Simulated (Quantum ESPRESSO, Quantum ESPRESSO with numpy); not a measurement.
# Carriers in PbF2 (invented, CdI2 type), part 2 of 2

Wanted: the gap, valleys, effective masses and constant-relaxation-time transport of PbF2 (invented, CdI2 type).

Quantum ESPRESSO 7.5; DFT PBE, scalar-relativistic, plane waves, SSSP efficiency pseudopotentials.

So far. Step 6 (Bands along a path): On this path the gap is indirect, 3.04 eV, with the valence top at H and the conduction bottom at A. The least direct gap is 4.19 eV. Step 7 (Effective masses): The refined gap is 3.044 eV, within a few meV of the value on the ground-state mesh. Spin–orbit coupling is left out, and with these heavy atoms it can move the edges and change the masses.

## 8. Boltzmann transport at constant relaxation time

Boltzmann transport with one relaxation time: doping only moves the chemical potential, and τ drops out of the Seebeck and Hall coefficients.

This step: DFT PBE, scalar-relativistic, plane waves, SSSP efficiency pseudopotentials (Quantum ESPRESSO with numpy post-processing).

Numbers from this step:

| Property | Result |
| --- | --- |
| hole density-of-states mass at 300 K | 8.47 m_e, all valleys |
| electron density-of-states mass at 300 K | 0.836 m_e, all valleys; rough where light |
| gap used | 3.044 eV |

Rigid bands, constant relaxation time; rows that the mesh does not resolve are left out; y agrees with x. Transport, by row, the first 40 of 48 rows:

| T (K) | doping (cm^-3, + holes) | mu - E_VBM (eV) | S x (uV/K) | S z (uV/K) | sigma/tau x (1/(Ω m s)) | sigma/tau z (1/(Ω m s)) | kappa_e/tau x (W/(m K s)) | kappa_e/tau z (W/(m K s)) | S² sigma/tau x (W/(m K² s)) | S² sigma/tau z (W/(m K² s)) | R_H, B along z (cm³/C) | Lorenz number (1e-8 V²/K²) | conductivity mass (m_e) | minority/majority carriers | mean S with tau ~ 1/DOS (uV/K) |
| --- | --- | --- | --- | --- | --- | --- | --- | --- | --- | --- | --- | --- | --- | --- | --- |
| 300 | -1.00e21 | 3.449 | -25.7 | -27 | 2.59e19 | 3.61e19 | 1.87e14 | 2.61e14 | 1.71e10 | 2.63e10 | -0.00622 | 2.41 | 0.961 | 7.00e-59 | -13.3 |
| 300 | -3.00e20 | 3.231 | -55.5 | -56.7 | 8.58e18 | 1.15e19 | 5.94e13 | 8.01e13 | 2.65e10 | 3.71e10 | -0.0208 | 2.31 | 0.884 | 1.10e-54 | -34.9 |
| 300 | -1.00e20 | 3.13 | -106.2 | -107.4 | 2.97e18 | 3.94e18 | 1.89e13 | 2.52e13 | 3.35e10 | 4.54e10 | -0.0624 | 2.13 | 0.856 | 1.60e-52 | -75.7 |
| 300 | -3.00e19 | 3.069 | -187.5 | -188.5 | 9.07e17 | 1.19e18 | 5.31e12 | 7.04e12 | 3.19e10 | 4.24e10 | -0.208 | 1.96 | 0.843 | 5.70e-51 | -148.3 |
| 300 | -1.00e19 | 3.032 | -274.7 | -275.7 | 3.04e17 | 3.99e17 | 1.71e12 | 2.27e12 | 2.29e10 | 3.03e10 | -0.623 | 1.89 | 0.84 | 7.30e-50 | -231.6 |
| 300 | -3.00e18 | 2.997 | -375.6 | -376.7 | 9.13e16 | 1.20e17 | 5.07e11 | 6.71e11 | 1.29e10 | 1.70e10 | -2.08 | 1.86 | 0.838 | 9.20e-49 | -330.9 |
| 300 | -1.00e18 | 2.968 | -469.5 | -470.5 | 3.05e16 | 4.00e16 | 1.68e11 | 2.23e11 | 6.71e9 | 8.85e9 | -6.23 | 1.85 | 0.838 | 8.60e-48 | -424.3 |
| 300 | -1.00e17 | 2.908 | -667.5 | -668.6 | 3.05e15 | 4.00e15 | 1.68e10 | 2.22e10 | 1.36e9 | 1.79e9 | -62.3 | 1.85 | 0.838 | 8.70e-46 | -622.1 |
| 300 | 1.00e17 | 0.2257 | 954.8 | 854.6 | 1.29e15 | 1.43e13 | 6.07e9 | 43700000 | 1.18e9 | 10400000 | 53 | 1.56 | 3.26 | 8.70e-46 | 924 |
| 300 | 1.00e18 | 0.1661 | 756.4 | 656.2 | 1.29e16 | 1.42e14 | 6.07e10 | 4.37e8 | 7.38e9 | 61300000 | 5.29 | 1.56 | 3.26 | 8.70e-48 | 725.6 |
| 300 | 3.00e18 | 0.1377 | 661.7 | 561.5 | 3.87e16 | 4.27e14 | 1.82e11 | 1.31e9 | 1.70e10 | 1.35e8 | 1.76 | 1.56 | 3.26 | 9.70e-49 | 630.9 |
| 300 | 1.00e19 | 0.1065 | 558 | 457.8 | 1.29e17 | 1.42e15 | 6.07e11 | 4.37e9 | 4.02e10 | 2.96e8 | 0.529 | 1.57 | 3.26 | 8.70e-50 | 527.3 |
| 300 | 3.00e19 | 0.0778 | 463.5 | 363.2 | 3.87e17 | 4.18e15 | 1.82e12 | 1.32e10 | 8.31e10 | 5.51e8 | 0.176 | 1.57 | 3.26 | 9.50e-51 | 433.1 |
| 300 | 1.00e20 | 0.0457 | 360.3 | 259.8 | 1.29e18 | 1.32e16 | 6.11e12 | 4.45e10 | 1.67e11 | 8.91e8 | 0.0525 | 1.58 | 3.27 | 8.30e-52 | 330.8 |
| 300 | 3.00e20 | 0.0144 | 267.1 | 166.9 | 3.83e18 | 3.41e16 | 1.85e13 | 1.38e11 | 2.73e11 | 9.49e8 | 0.0172 | 1.61 | 3.3 | 8.20e-53 | 239.9 |
| 300 | 1.00e21 | -0.0271 | 168.4 | 81.2 | 1.25e19 | 7.01e16 | 6.45e13 | 5.23e11 | 3.53e11 | 4.62e8 | 0.00486 | 1.73 | 3.38 | 4.90e-54 | 145.8 |
| 600 | -1.00e21 | 3.443 | -50.9 | -53.4 | 2.57e19 | 3.59e19 | 3.55e14 | 5.00e14 | 6.66e10 | 1.02e11 | -0.00622 | 2.31 | 0.969 | 2.00e-29 | -27.5 |
| 600 | -3.00e20 | 3.219 | -104 | -106.2 | 8.44e18 | 1.14e19 | 1.07e14 | 1.46e14 | 9.13e10 | 1.29e11 | -0.0208 | 2.12 | 0.897 | 5.00e-27 | -70.9 |
| 600 | -1.00e20 | 3.106 | -176.3 | -178.2 | 2.90e18 | 3.88e18 | 3.41e13 | 4.62e13 | 9.02e10 | 1.23e11 | -0.0625 | 1.97 | 0.873 | 1.30e-25 | -136 |
| 600 | -3.00e19 | 3.022 | -270.6 | -272.5 | 8.82e17 | 1.17e18 | 9.90e12 | 1.34e13 | 6.46e10 | 8.71e10 | -0.208 | 1.88 | 0.863 | 2.30e-24 | -226.2 |
| 600 | -1.00e19 | 2.959 | -362.5 | -364.3 | 2.95e17 | 3.92e17 | 3.26e12 | 4.40e12 | 3.88e10 | 5.20e10 | -0.624 | 1.85 | 0.861 | 2.30e-23 | -316.6 |
| 600 | -3.00e18 | 2.894 | -465.2 | -467.1 | 8.87e16 | 1.18e17 | 9.74e11 | 1.32e12 | 1.92e10 | 2.57e10 | -2.08 | 1.84 | 0.86 | 2.70e-22 | -418.8 |
| 600 | -1.00e18 | 2.837 | -559.6 | -561.4 | 2.96e16 | 3.92e16 | 3.24e11 | 4.38e11 | 9.26e9 | 1.24e10 | -6.24 | 1.84 | 0.859 | 2.50e-21 | -513 |
| 600 | -1.00e17 | 2.717 | -757.9 | -759.7 | 2.96e15 | 3.92e15 | 3.24e10 | 4.37e10 | 1.70e9 | 2.27e9 | -62.4 | 1.84 | 0.859 | 2.50e-19 | -711.2 |
| 600 | 1.00e17 | 0.502 | 1024 | 994.9 | 1.16e15 | 7.33e12 | 9.64e9 | 93200000 | 1.22e9 | 7260000 | 36.1 | 1.38 | 3.62 | 2.50e-19 | 1012 |
| 600 | 1.00e18 | 0.383 | 825.6 | 796.5 | 1.16e16 | 7.33e13 | 9.64e10 | 9.32e8 | 7.94e9 | 46500000 | 3.61 | 1.38 | 3.62 | 2.50e-21 | 813.1 |
| 600 | 3.00e18 | 0.3261 | 730.9 | 701.9 | 3.50e16 | 2.20e14 | 2.89e11 | 2.80e9 | 1.87e10 | 1.08e8 | 1.2 | 1.38 | 3.62 | 2.70e-22 | 718.5 |
| 600 | 1.00e19 | 0.2638 | 627.2 | 598.3 | 1.16e17 | 7.31e14 | 9.64e11 | 9.32e9 | 4.58e10 | 2.62e8 | 0.36 | 1.38 | 3.62 | 2.50e-23 | 614.8 |
| 600 | 3.00e19 | 0.2068 | 532.6 | 504.2 | 3.49e17 | 2.18e15 | 2.89e12 | 2.79e10 | 9.91e10 | 5.56e8 | 0.12 | 1.38 | 3.62 | 2.70e-24 | 520.3 |
| 600 | 1.00e20 | 0.1437 | 429 | 402.4 | 1.16e18 | 7.18e15 | 9.66e12 | 9.26e10 | 2.14e11 | 1.16e9 | 0.0356 | 1.39 | 3.63 | 2.40e-25 | 417.1 |
| 600 | 3.00e20 | 0.0845 | 334.7 | 313.4 | 3.47e18 | 2.07e16 | 2.91e13 | 2.73e11 | 3.89e11 | 2.03e9 | 0.0115 | 1.4 | 3.64 | 2.60e-26 | 323.9 |
| 600 | 1.00e21 | 0.0139 | 232.5 | 229.2 | 1.14e19 | 6.22e16 | 9.81e13 | 8.45e11 | 6.14e11 | 3.27e9 | 0.0031 | 1.44 | 3.71 | 2.00e-27 | 225.4 |
| 900 | -1.00e21 | 3.433 | -74.8 | -78.5 | 2.53e19 | 3.55e19 | 4.98e14 | 7.11e14 | 1.41e11 | 2.18e11 | -0.00622 | 2.21 | 0.983 | 1.70e-19 | -42.3 |
| 900 | -3.00e20 | 3.199 | -142.7 | -145.8 | 8.25e18 | 1.12e19 | 1.48e14 | 2.06e14 | 1.68e11 | 2.39e11 | -0.0208 | 2.01 | 0.914 | 1.10e-17 | -102.4 |
| 900 | -1.00e20 | 3.066 | -223.6 | -226.5 | 2.83e18 | 3.81e18 | 4.79e13 | 6.62e13 | 1.41e11 | 1.96e11 | -0.0625 | 1.9 | 0.893 | 1.90e-16 | -178.7 |
| 900 | -3.00e19 | 2.955 | -322 | -324.8 | 8.57e17 | 1.15e18 | 1.41e13 | 1.95e13 | 8.88e10 | 1.21e11 | -0.208 | 1.85 | 0.885 | 2.60e-15 | -274.8 |
| 900 | -1.00e19 | 2.865 | -415 | -417.9 | 2.86e17 | 3.84e17 | 4.69e12 | 6.46e12 | 4.94e10 | 6.71e10 | -0.625 | 1.84 | 0.883 | 2.50e-14 | -367.1 |
| 900 | -3.00e18 | 2.77 | -518.2 | -521 | 8.60e16 | 1.15e17 | 1.40e12 | 1.93e12 | 2.31e10 | 3.13e10 | -2.08 | 1.83 | 0.882 | 2.90e-13 | -470 |
| 900 | -1.00e18 | 2.684 | -612.7 | -615.5 | 2.87e16 | 3.85e16 | 4.67e11 | 6.44e11 | 1.08e10 | 1.46e10 | -6.25 | 1.83 | 0.882 | 2.60e-12 | -564.5 |
| 900 | -1.00e17 | 2.505 | -811.1 | -813.9 | 2.87e15 | 3.85e15 | 4.67e10 | 6.44e10 | 1.89e9 | 2.55e9 | -62.5 | 1.83 | 0.882 | 2.60e-10 | -762.8 |

Mean of the diagonal. The Seebeck coefficient by p-type doping:

| p-type doping (cm^-3) | 300 K (μV/K) | 600 K (μV/K) | 900 K (μV/K) |
| --- | --- | --- | --- |
| 1.0e17 | 921 | 1014 | 1056 |
| 1.0e18 | 723 | 816 | 858 |
| 3.0e18 | 628 | 721 | 763 |
| 1.0e19 | 525 | 618 | 659 |
| 3.0e19 | 430 | 523 | 565 |
| 1.0e20 | 327 | 420 | 461 |
| 3.0e20 | 234 | 328 | 367 |
| 1.0e21 | 139 | 231 | 265 |

The density of states has structure finer than the step of the table below, so its rows give means over 0.2 eV, whole bins alone (the curve runs from -1.5 to 4.54 eV). Peaks (eV: height): -0.18: 4.97.

Density of states against energy, zero at the valence-band maximum; means over each step:

| energy (eV) | density of states (states/eV/cell) |
| --- | --- |
| -1.4 | 0.180 |
| -1.2 | 0.522 |
| -1.0 | 0.809 |
| -0.8 | 0.941 |
| -0.6 | 1.19 |
| -0.4 | 1.69 |
| -0.2 | 3.46 |
| 0.0 | 1.18 |
| 0.2 | 0 |
| 0.4 | 0 |
| 0.6 | 0 |
| 0.8 | 0 |
| 1.0 | 0 |
| 1.2 | 0 |
| 1.4 | 0 |
| 1.6 | 0 |
| 1.8 | 0 |
| 2.0 | 0 |
| 2.2 | 0 |
| 2.4 | 0 |
| 2.6 | 0 |
| 2.8 | 0 |
| 3.0 | 0.0167 |
| 3.2 | 0.149 |
| 3.4 | 0.255 |
| 3.6 | 0.358 |
| 3.8 | 0.480 |
| 4.0 | 0.665 |
| 4.2 | 1.11 |
| 4.4 | 1.49 |

Settings: bands on 18×18×12 points, 2235 star functions (5 a point), sums on 96×96×63; no shift of the gap.

The thermal density-of-states mass of electrons, 0.84 mₑ, agrees with 0.83 mₑ from the curvature and the valley count.

## 9. What came out

| Quantity | Value |
| --- | --- |
| gap | 3.044 eV, indirect |
| valence-band maximum | H |
| conduction-band minimum | A |
| electron masses (mₑ) | 0.693, 0.902, 0.902 |
| hole masses (mₑ) | 1.81, 1.81, 25.7 |
| hole valleys | 2 |
| Seebeck coefficient at 300 K, n-type 1e19 cm⁻³ (x, y, z) | -275, -275, -276 µV/K |
| Seebeck coefficient at 300 K, p-type 1e19 cm⁻³ (x, y, z) | 558, 558, 458 µV/K |

**Reading.** PbF2 (invented, CdI2 type) has an indirect gap of 3.04 eV at this level, from H to A, with conductivity masses of 0.82 mₑ (from the curvature) for electrons and 2.6 mₑ for holes. At 1e20 cm⁻³ and 300 K the power factor over τ is larger for holes, by a factor of 3.0; equal relaxation times are assumed, which favours heavy bands. Between 1e17 and 1e18 cm⁻³ the Seebeck coefficient of holes falls by 198 µV/K, the (k/e) ln 10 = 198 µV/K a decade of a non-degenerate gas. At 300 K and 1e18 cm⁻³ the holes give a Lorenz number of 1.56e-8 V²/K², against 1.86e-8 for one parabolic band: bands that are flat along one direction or narrow against kT pull it down (1.49e-8 in two dimensions). Semilocal functionals usually give gaps that are too small, and light masses that are too light along with them. Spin–orbit coupling is left out, which can shift and split bands of the heavier elements. The structure was built on a prototype and is not known to exist; its stability against other structures was not tested.

Wall times in the study that this comes from, which may hold more runs than are used here (Quantum ESPRESSO's pw.x, PBE, PbF2, 3 atoms, cutoff 60 Ry), all on 4 MPI ranks of Arm Neoverse V1, shared host:

| run | k-mesh | dense mesh | runs | wall time |
| --- | --- | --- | --- | --- |
| SCF | 6×6×4 | – | 2 | 11 to 18 s each |
| cell relaxation | 6×6×4 | – | 1 | 6.5 min |
| states at fixed density | 18×18×12 | 18×18×12 | 1 | 3.3 min |
| bands at fixed density | – | – | 2 | 38 to 50 s each |

Each time is that of one step. Some steps read the files of earlier runs, which need not all be listed here.

[Hosts, paths, dates, database ids (printed as entryN), source tags and the programs' standing remarks are cut or masked in the printed files.]
